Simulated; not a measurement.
# linear Ir chain: period, moment and channels by functional

Wanted: the relaxed geometry and the open channels of the linear Ir chain, by several methods.

Calculated with an electronic-structure code; DFT PBE, plane waves, PAW; relaxation of a chain's period, in the first sound run; inputs show where later runs differ.

### 1. The starting structure

The cell holds 1 atom: 1 Ir. Its edges and angles: a = 7.500 Å, b = 7.500 Å, c = 2.623 Å, α = 90.0°, β = 90.0°, γ = 90.0°. Vacuum lies along a and b. The structure's axis is c.

### 2. Relaxation of atoms and period, level PBE, cutoff 420 eV

Band widths follow the bond lengths, so the chain is relaxed first. The atoms and the third cell vector are free; the box across stays fixed as vacuum. Moments are seeded so that a magnetic state can form if it lies lower. A Fermi-Dirac smearing is set since the result may be a metal. The pressure printed is a third of the stress's trace over the whole box, vacuum included; only the stress along the axis is relaxed.

File input.yaml:

```yaml
crystal:
  lattice:
    - [7.5, 0.0, 0.0]
    - [0.0, 7.5, 0.0]
    - [0.0, 0.0, 2.6226]
  atoms:
    - { symbol: Ir, position: [0.5, 0.5, 0.0], spin: 1.0 }
magnetization:
  spin_polarized: true
kpoints:
  mp_grid: { grid: [1, 1, 31] }
scf:
  occupations: { method: fermi_dirac, width: 0.05 }
hamiltonian:
  xc: pbe
relax:
  cell: { fix: [a, b, alpha, beta, gamma] }
  max_steps: 60
```

Started as:

```sh
> dft run input.yaml --threads 4 --pin off --max-ram 8192MiB --backend cpu --events-out ev --progress --plain --runs-dir out
```

Numbers of over 12 decimals in the logs are rounded to 6 here.

The log of the run:

```text
Engine: dft, x86_64-unknown-linux-gnu
Pseudopotentials: kind: paw
Pseudopotential: Ir, paw, valence charge 17, recommended cutoff 420 eV (normal), Ir.paw
Functional definition: PBE
  parameter kappa = 0.804
  parameter beta = 0.066725
  exchange = pbe_x(kappa = kappa, mu = beta*pi^2/3)
  correlation = pbe_c(beta = beta)
Crystal: 1 atoms, lattice volume = 147.521 Å³
Basis set: ecut = 420 eV, 2913 PW (Γ), exchange–correlation on 108×108×36 points (8 copies of the dense FFT grid, shifted against one another)
Bands: 13, of which v1, the nominal top of the filled ones, is band 9 counted from 1 (8 counted from 0)
Symmetry: 16 space group operations
Space group: P4/mmm (ITA 123), of the structure as read, at distance tolerance 5.3e-5 Å
Magnetic group: BNS 123.339 (UNI 999), of the structure as read, at distance tolerance 5.3e-5 Å
k-points: 16 of 31
Non-local potential: Ir, projectors of the file, l = 0: 3, l = 1: 2, l = 2: 2, l = 3: 1
PAW form: soft (Blöchl's): semilocal exchange-correlation on the pseudo side does not see the compensation charge
PAW one-centre angular grid: Ir, 590 points (default); XC on 64 Gauss nodes
Initial density: superposition of atomic densities (neutral atoms: chi_scale 0, normalization atom)
Starting moments: Σ|m| = 1 μB on 1 of 1 site
Initial wavefunctions: pseudopotential atomic-orbital guess
Functional: x = pbe(κ = 0.804, μ = 0.219515), c = pbe(β = 0.066725)
iter 1 solved again at ethr=6.15e-4 eV; its pass at ethr=3.10e-3 eV (dr2=1.05e-1 eV) is discarded
SCF iter   1: F=—  HF=-11930.440819 eV  |F-HF|=—  |Δ(HF+E_count)|=         —  Δρ=1.15e-2 (↑1.15e-2 ↓5.69e-3)  dr2=1.06e-1  dr2_m=7.71e-2  M=1.177 μB ∫|m|=1.178 μB  β_m=0.30  ethr=6.15e-4  ⟨swp⟩=1.0  Hψ=2943  notcnv=0
Mixer restart at iter 1: flushing history
preconditioner: auto → LDOS  [metal: Δε(μ)=0.055 eV  Ē_g=5.751 eV  σ=0.050 eV  W_gap=0.27  n_scr=20 (ndim 8)  ℏωp=9.2 eV  f_vac=0.678  D(μ)=3.57/eV (n_scr^D=20)]
spin=Collinear: LDOS preconditioning applied to the charge; magnetization (m = ρ↑ − ρ↓) channel mixes plain (no charge-response kernel on spin).
SCF iter   2: F=—  HF=-11930.638193 eV  |F-HF|=—  |Δ(HF+E_count)|=         —  Δρ=9.53e-3 (↑9.53e-3 ↓7.06e-3)  dr2=3.81e-2  dr2_m=8.22e-2  M=1.491 μB ∫|m|=1.492 μB  β_m=0.30  ethr=6.15e-4  ⟨swp⟩=2.2  Hψ=569  notcnv=0
Mixer restart at iter 2: flushing history
SCF iter   3: F=—  HF=-11930.709391 eV  |F-HF|=—  |Δ(HF+E_count)|=   7.12e-2  Δρ=6.80e-3 (↑6.80e-3 ↓5.52e-3)  dr2=1.62e-2  dr2_m=4.60e-2  M=1.531 μB ∫|m|=1.532 μB  β_m=0.65  ethr=2.24e-4  ⟨swp⟩=2.5  Hψ=640  notcnv=0
SCF iter   4: F=—  HF=-11930.789021 eV  |F-HF|=—  |Δ(HF+E_count)|=   7.96e-2  Δρ=8.10e-4 (↑8.02e-4 ↓8.10e-4)  dr2=8.45e-4  dr2_m=3.66e-4  M=1.599 μB ∫|m|=1.601 μB  β_m=0.71  ethr=9.51e-5  ⟨swp⟩=2.7  Hψ=870  notcnv=0
SCF iter   5: F=—  HF=-11930.790145 eV  |F-HF|=—  |Δ(HF+E_count)|=   1.12e-3  Δρ=3.13e-4 (↑2.55e-4 ↓3.13e-4)  dr2=2.02e-4  dr2_m=4.57e-5  M=1.602 μB ∫|m|=1.604 μB  β_m=0.82  ethr=4.97e-6  ⟨swp⟩=2.2  Hψ=840  notcnv=0
SCF iter   6: F=—  HF=-11930.790315 eV  |F-HF|=—  |Δ(HF+E_count)|=   1.71e-4  Δρ=6.15e-5 (↑6.15e-5 ↓4.67e-5)  dr2=5.59e-6  dr2_m=1.80e-6  M=1.601 μB ∫|m|=1.603 μB  β_m=0.81  ethr=1.19e-6  ⟨swp⟩=2.0  Hψ=665  notcnv=0
SCF iter   7: F=—  HF=-11930.790319 eV  |F-HF|=—  |Δ(HF+E_count)|=   3.26e-6  Δρ=3.18e-5 (↑1.83e-5 ↓3.18e-5)  dr2=1.65e-6  dr2_m=3.72e-7  M=1.602 μB ∫|m|=1.604 μB  β_m=0.89  ethr=3.29e-8  ⟨swp⟩=2.2  Hψ=645  notcnv=0
SCF iter   8: F=—  HF=-11930.790321 eV  |F-HF|=—  |Δ(HF+E_count)|=   2.03e-6  Δρ=6.66e-6 (↑6.66e-6 ↓6.48e-6)  dr2=5.21e-8  dr2_m=3.92e-8  M=1.602 μB ∫|m|=1.604 μB  β_m=0.87  ethr=9.72e-9  ⟨swp⟩=2.5  Hψ=746  notcnv=0
SCF iter   9: F=—  HF=-11930.790321 eV  |F-HF|=—  |Δ(HF+E_count)|=   1.42e-7  Δρ=4.58e-6 (↑2.83e-6 ↓4.58e-6)  dr2=2.75e-8  dr2_m=1.20e-8  M=1.602 μB ∫|m|=1.604 μB  β_m=0.94  ethr=3.06e-10  ⟨swp⟩=2.3  Hψ=611  notcnv=0
SCF iter  10: F=-11930.790321 eV  HF=-11930.790321 eV  |F-HF|=2.20e-10  |Δ(HF+E_count)|=   1.74e-8  Δρ=1.59e-6 (↑4.82e-7 ↓1.59e-6)  dr2=1.67e-9  dr2_m=1.06e-9  M=1.602 μB ∫|m|=1.604 μB  ethr=1.62e-10  ⟨swp⟩=2.0  Hψ=1367  notcnv=0
SCF 1 converged in 10 iterations: F = -11930.790321 eV  dr2 = 1.67e-9
  greatest PAW one-centre occupation: 1.001 electrons in one spin orbital (limit 2), on the Ir atom at site 0 (counted from 0), in its partial waves of l = 1
relax step   1: F+E_penalty+E_count = -11930.79032094 eV  Δ(F+E_penalty+E_count) = +0.000e0 eV  max|allowed force component| = 0.000e0 eV/Å  Δτ_max = 0.0000 Å  P = -2.872 GPa  Ω = 147.521 Å³  fix = [a, b, alpha, beta, gamma]  reactions: a -0.122, b -0.122 GPa  (10 SCF iters, dr2 threshold 1.00e-7 eV, accepted)
Crystal: 1 atoms, lattice volume = 140.330 Å³
Basis set: ecut = 420 eV, 2745 PW (Γ), exchange–correlation on 108×108×36 points (8 copies of the dense FFT grid, shifted against one another)
Initial density: handed on by an earlier stage of this run
Starting moments: Σ|m| = 1 μB on 1 of 1 site; this step starts from the density that it was given
Initial wavefunctions: those handed on with the density
iter 1 solved again at ethr=2.00e-5 eV; its pass at ethr=3.10e-3 eV (dr2=3.40e-3 eV) is discarded
SCF iter   1: F=—  HF=-11931.154231 eV  |F-HF|=—  |Δ(HF+E_count)|=         —  Δρ=4.88e-3 (↑4.88e-3 ↓3.80e-3)  dr2=3.35e-3  dr2_m=2.23e-2  M=1.307 μB ∫|m|=1.310 μB  β_m=0.30  ethr=2.00e-5  ⟨swp⟩=1.5  Hψ=3061  notcnv=0
preconditioner: auto → LDOS  [metal: Δε(μ)=0.053 eV  Ē_g=6.276 eV  σ=0.050 eV  W_gap=0.26  n_scr=20 (ndim 8)  ℏωp=9.4 eV  f_vac=0.691  D(μ)=2.76/eV (n_scr^D=20)]
spin=Collinear: LDOS preconditioning applied to the charge; magnetization (m = ρ↑ − ρ↓) channel mixes plain (no charge-response kernel on spin).
SCF iter   2: F=—  HF=-11931.152898 eV  |F-HF|=—  |Δ(HF+E_count)|=   1.33e-3  Δρ=3.63e-3 (↑3.63e-3 ↓3.07e-3)  dr2=1.39e-3  dr2_m=1.35e-2  M=1.281 μB ∫|m|=1.285 μB  β_m=0.65  ethr=1.97e-5  ⟨swp⟩=1.9  Hψ=445  notcnv=0
SCF iter   3: F=—  HF=-11931.153754 eV  |F-HF|=—  |Δ(HF+E_count)|=   8.56e-4  Δρ=9.24e-4 (↑9.24e-4 ↓6.36e-4)  dr2=1.32e-4  dr2_m=7.14e-4  M=1.177 μB ∫|m|=1.182 μB  β_m=0.80  ethr=8.19e-6  ⟨swp⟩=2.0  Hψ=810  notcnv=0
SCF iter   4: F=—  HF=-11931.154513 eV  |F-HF|=—  |Δ(HF+E_count)|=   7.59e-4  Δρ=5.34e-4 (↑5.34e-4 ↓4.58e-4)  dr2=6.23e-5  dr2_m=2.68e-4  M=1.136 μB ∫|m|=1.141 μB  β_m=0.90  ethr=7.74e-7  ⟨swp⟩=2.0  Hψ=756  notcnv=0
SCF iter   5: F=—  HF=-11931.155302 eV  |F-HF|=—  |Δ(HF+E_count)|=   7.89e-4  Δρ=6.53e-5 (↑6.53e-5 ↓4.99e-5)  dr2=6.46e-6  dr2_m=2.83e-6  M=1.067 μB ∫|m|=1.071 μB  β_m=0.87  ethr=3.66e-7  ⟨swp⟩=2.9  Hψ=877  notcnv=0
[...]
SCF iter   6: F=—  HF=-11931.440609 eV  |F-HF|=—  |Δ(HF+E_count)|=   5.69e-6  Δρ=1.71e-5 (↑1.66e-5 ↓1.71e-5)  dr2=3.01e-7  dr2_m=2.36e-7  M=0.737 μB ∫|m|=0.739 μB  β_m=0.88  ethr=8.64e-9  ⟨swp⟩=2.0  Hψ=693  notcnv=0
SCF iter   7: F=—  HF=-11931.440609 eV  |F-HF|=—  |Δ(HF+E_count)|=   8.27e-7  Δρ=3.18e-6 (↑2.05e-6 ↓3.18e-6)  dr2=1.87e-8  dr2_m=1.98e-9  M=0.736 μB ∫|m|=0.738 μB  β_m=0.81  ethr=1.77e-9  ⟨swp⟩=2.0  Hψ=721  notcnv=0
iter 8 did not close the SCF: its close was put off for a magnetic moment that had not settled (scf_convergence_deferred on its scf_iter line)
SCF iter   8: F=-11931.440609 eV  HF=-11931.440609 eV  |F-HF|=4.49e-10  |Δ(HF+E_count)|=   7.04e-9  Δρ=1.44e-6 (↑1.02e-6 ↓1.44e-6)  dr2=9.79e-10  dr2_m=1.43e-9  M=0.736 μB ∫|m|=0.738 μB  β_m=0.86  ethr=1.10e-10  ⟨swp⟩=1.9  Hψ=1377  notcnv=0
SCF iter   9: F=-11931.440609 eV  HF=-11931.440609 eV  |F-HF|=4.37e-11  |Δ(HF+E_count)|=   1.07e-9  Δρ=2.79e-7 (↑1.89e-7 ↓2.79e-7)  dr2=5.31e-11  dr2_m=5.35e-11  M=0.736 μB ∫|m|=0.738 μB  ethr=5.76e-12  ⟨swp⟩=1.0  Hψ=1239  notcnv=0
SCF 3 converged in 9 iterations: F = -11931.440609 eV  dr2 = 5.31e-11
  greatest PAW one-centre occupation: 1.000 electrons in one spin orbital (limit 2), on the Ir atom at site 0 (counted from 0), in its partial waves of l = 0
relax step   3: F+E_penalty+E_count = -11931.44060942 eV  Δ(F+E_penalty+E_count) = -2.853e-1 eV  max|allowed force component| = 0.000e0 eV/Å  Δτ_max = 0.0000 Å  P = -1.541 GPa  Ω = 133.138 Å³  energy of the carried Pulay correction = +8.083e-4 eV  fix = [a, b, alpha, beta, gamma]  reactions: a -0.125, b -0.125 GPa  (9 SCF iters, dr2 threshold 1.00e-7 eV, accepted)
[...]
relax step   4: F+E_penalty+E_count = -11931.48858159 eV  Δ(F+E_penalty+E_count) = -4.797e-2 eV  max|allowed force component| = 0.000e0 eV/Å  Δτ_max = 0.0000 Å  P = +0.928 GPa  Ω = 126.069 Å³  energy of the carried Pulay correction = +1.224e-3 eV  fix = [a, b, alpha, beta, gamma]  reactions: a -0.124, b -0.124 GPa  (7 SCF iters, dr2 threshold 1.00e-7 eV, accepted)
[...]
relax step   5: F+E_penalty+E_count = -11931.51010640 eV  Δ(F+E_penalty+E_count) = -2.152e-2 eV  max|allowed force component| = 0.000e0 eV/Å  Δτ_max = 0.0000 Å  P = -0.076 GPa  Ω = 128.419 Å³  energy of the carried Pulay correction = +1.084e-3 eV  fix = [a, b, alpha, beta, gamma]  reactions: a -0.125, b -0.125 GPa  (7 SCF iters, dr2 threshold 1.00e-7 eV, accepted)
Basis set: ecut = 420 eV, 2511 PW (Γ), exchange–correlation on 108×108×32 points (8 copies of the dense FFT grid, shifted against one another)
Initial wavefunctions: pseudopotential atomic-orbital guess (no wavefunctions were taken with the density)
iter 1 solved again at ethr=1.92e-7 eV; its pass at ethr=3.10e-3 eV (dr2=3.26e-5 eV) is discarded
SCF iter   1: F=—  HF=-11931.508398 eV  |F-HF|=—  |Δ(HF+E_count)|=         —  Δρ=1.22e-4 (↑1.22e-4 ↓1.22e-4)  dr2=1.28e-5  dr2_m=1.25e-7  M=0.643 μB ∫|m|=0.644 μB  β_m=0.65  ethr=1.92e-7  ⟨swp⟩=3.6  Hψ=3578  notcnv=0
preconditioner: auto → LDOS  [metal: Δε(μ)=0.077 eV  Ē_g=7.108 eV  σ=0.050 eV  W_gap=0.33  n_scr=8 (ndim 8)  ℏωp=9.8 eV  f_vac=0.698  D(μ)=2.15/eV (n_scr^D=12)]
spin=Collinear: LDOS preconditioning applied to the charge; magnetization (m = ρ↑ − ρ↓) channel mixes plain (no charge-response kernel on spin).
SCF iter   2: F=—  HF=-11931.508403 eV  |F-HF|=—  |Δ(HF+E_count)|=   5.53e-6  Δρ=4.15e-5 (↑4.15e-5 ↓3.98e-5)  dr2=1.01e-6  dr2_m=2.22e-7  M=0.643 μB ∫|m|=0.645 μB  β_m=0.57  ethr=7.52e-8  ⟨swp⟩=2.0  Hψ=680  notcnv=0
SCF iter   3: F=—  HF=-11931.508404 eV  |F-HF|=—  |Δ(HF+E_count)|=   1.21e-6  Δρ=1.47e-5 (↑1.40e-5 ↓1.47e-5)  dr2=1.08e-7  dr2_m=1.23e-7  M=0.644 μB ∫|m|=0.645 μB  β_m=0.78  ethr=5.96e-9  ⟨swp⟩=2.1  Hψ=521  notcnv=0
SCF iter   4: F=—  HF=-11931.508405 eV  |F-HF|=—  |Δ(HF+E_count)|=   1.84e-7  Δρ=4.50e-6 (↑3.28e-6 ↓4.50e-6)  dr2=5.72e-9  dr2_m=1.50e-8  M=0.644 μB ∫|m|=0.645 μB  β_m=0.89  ethr=6.34e-10  ⟨swp⟩=2.4  Hψ=648  notcnv=0
SCF iter   5: F=—  HF=-11931.508405 eV  |F-HF|=—  |Δ(HF+E_count)|=   7.81e-9  Δρ=8.37e-7 (↑8.26e-7 ↓8.37e-7)  dr2=5.32e-10  dr2_m=5.98e-10  M=0.644 μB ∫|m|=0.645 μB  β_m=0.95  ethr=3.36e-11  ⟨swp⟩=2.0  Hψ=677  notcnv=0
SCF iter   6: F=—  HF=-11931.508405 eV  |F-HF|=—  |Δ(HF+E_count)|=   3.08e-8  Δρ=2.10e-7 (↑2.10e-7 ↓1.76e-7)  dr2=8.16e-11  dr2_m=1.23e-11  M=0.644 μB ∫|m|=0.645 μB  β_m=0.91  ethr=3.13e-12  ⟨swp⟩=2.3  Hψ=692  notcnv=0
SCF iter   7: F=—  HF=-11931.508405 eV  |F-HF|=—  |Δ(HF+E_count)|=  3.64e-12  Δρ=4.91e-8 (↑4.91e-8 ↓4.21e-8)  dr2=1.64e-12  dr2_m=1.88e-12  M=0.644 μB ∫|m|=0.645 μB  β_m=0.91  ethr=1.00e-12  ⟨swp⟩=2.1  Hψ=621  notcnv=0
SCF iter   8: F=-11931.508405 eV  HF=-11931.508405 eV  |F-HF|=0.00e0  |Δ(HF+E_count)|=  9.09e-12  Δρ=8.72e-9 (↑8.72e-9 ↓8.14e-9)  dr2=2.95e-13  dr2_m=2.30e-14  M=0.644 μB ∫|m|=0.645 μB  ethr=1.00e-12  ⟨swp⟩=3.8  Hψ=1580  notcnv=0
SCF 6 converged in 8 iterations: F = -11931.508405 eV  dr2 = 2.95e-13
relax step   6: F+E_penalty+E_count = -11931.50840461 eV  Δ(F+E_penalty+E_count) = +1.702e-3 eV  max|allowed force component| = 0.000e0 eV/Å  Δτ_max = 0.0000 Å  P = -0.076 GPa  Ω = 128.419 Å³  fix = [a, b, alpha, beta, gamma]  reactions: a -0.123, b -0.123 GPa  stress off target by 1.83e-2 GPa on what of the cell is left free  SCF on the basis re-selected at this cell (its energy is not comparable with the rows above)  (8 SCF iters)
basis re-selected at this cell: Δ(F+E_penalty+E_count) = +1.702e-3 eV, ΔP = +0.001 GPa vs the last step (what re-selecting the basis moved, of the pressure what is left beyond the Pulay correction that the steps carried, after the strain that the cell walked since its last selection, with what the two solves' SCF thresholds leave and, on support functions, any second-order correction that the steps lacked; it is no measure of the basis error at this ecutwfc). The dense FFT grid was sized anew with the basis: this SCF ran on 54×54×16 points, the steps before it on 54×54×18, so part of this shift can come from that change (see relax.cell in the input reference). [rest of the remark cut]
SCF converged after 8 iterations
Magnetization: 0.6438 μB (8.8219 up, 8.1781 down)
Absolute magnetization: 0.6454 μB (∫|ρ↑−ρ↓|, with the PAW one-centre terms)
Spin contamination: 0.0010 ħ² per cell (⟨S²⟩ above its minimum at these occupations)
Per-site moments (μB) at R_I (Å): [(0.457000, 0.941738)]
Free energy (F): -11931.508405 eV
Harris-Foulkes:  -11931.508405 eV  (|F-HF|=0.00e0)
Internal energy: -11931.490863 eV  (E = F + TS)
E sigma→0 (E₀):  -11931.499634 eV
Entropy (-TS):   -0.017542 eV (-17.542 meV/atom)
Fermi energy:    -2.343390 eV
--- Per-component energies (eV) ---
  E_band       = -532.520458
  E_kinetic    = 619.438544
  E_local      = -4713.706525  (includes V_loc(G=0)·N_el)
  E_nonlocal   = 76.732671
  E_hartree    = 2006.269981
  E_xc         = -263.580212
  E_vxc        = -293.911263  (∫ρ·V_xc dr)
  E_paw        = -9224.542461  (= ΣΔE_a)
  E_vpaw       = -233.613876  (= ΣTr[D̂ρ^β])
  E_aug_tail   = 0.000067  (compensation charges beyond the density's cutoff)
  E_ewald      = -432.102929
  E_smearing   = -0.017542  (= −TS)
  E_closure    = -0.000000  (closes the sum)
  Σ components = -11931.508405   (vs F -11931.508405, Δ=0.00e0)
--- Forces (eV/Å), atoms counted from 1 ---
  atom   1  Ir     0.00000000     0.00000000     0.00000000
  max |Σ_I F_I| component: 0.00e0 eV/Å
--- Stress (GPa, compression-positive) ---
       -0.122554       0.000000       0.000000
        0.000000      -0.122554       0.000000
        0.000000       0.000000       0.018329
  P = ⅓ Tr σ = -0.0756 GPa (-0.756 kbar)
--- Relaxed structure (5 steps of the walk, 5 accepted, 1 SCFs on fresh bases) ---
  F+E_penalty+E_count = -11931.50840461 eV   max|allowed force component| = 0.000e0 eV/Å   (the final SCF, on the basis selected at the relaxed cell)
  cell:  # Å, volume = 128.4188 Å³
    - [7.5, 0.0, 0.0]
    - [0.0, 7.5, 0.0]
    - [0.0, 0.0, 2.283000]
  atoms:
    - { symbol: Ir, position: [0.5, 0.5, 0.0] }
```

Run time: 9.9 s. Hardware: 4 threads of Intel Xeon 6975P-C (Granite Rapids), shared host; peak memory 0.46 GiB.

The steps of the relaxation:

```csv
step,energy less that of the first step (eV),largest force component (eV/Å),pressure (GPa),volume (Å³)
1,0.0000,0.0000,-2.87,147.52
2,-0.3650,0.0000,-2.65,140.33
3,-0.6503,0.0000,-1.54,133.14
4,-0.6983,0.0000,0.93,126.07
5,-0.7198,0.0000,-0.08,128.42
6*,-0.7181,0.0000,-0.08,128.42
```

Relaxation steps marked * repeat the geometry before them on a plane-wave basis chosen anew for their cell, so energy and pressure can jump there.

| cell as run | before | after | change |
| --- | --- | --- | --- |
| c (Å) | 2.623 | 2.283 | -12.9 % |

Final coordinates:

```xyz
1
Lattice="7.5000 0.0000 0.0000 0.0000 7.5000 0.0000 0.0000 0.0000 2.2830" Properties=species:S:1:pos:R:3
Ir    3.7500    3.7500    0.0000
```

This step gave:

| Property | Result |
| --- | --- |
| energy at zero smearing | -11931.4996 eV |
| total moment | 0.6438 μB |
| absolute moment | 0.6454 μB |
| cell length along the wire | 2.283 Å |

Site moment by atom:

| atom | site moment (μB) |
| --- | --- |
| Ir1 | 0.457 |

The cell's length comes to 2.283 Å with an absolute moment of 0.65 μB a cell. That is -13 % against the start, more than a small adjustment.

The cell shrank by 12.9 % in its periodic edges.

(Continued in part 2 of 4.)

[Logs are printed without paths, hosts, clocks, repeated set-up lines and the standing remarks that a program may print on its own settings, such as how far it seeks lower states.]

[Hosts, paths, dates, database ids (printed as entryN), source tags and the programs' standing remarks are cut or masked in the printed files.]
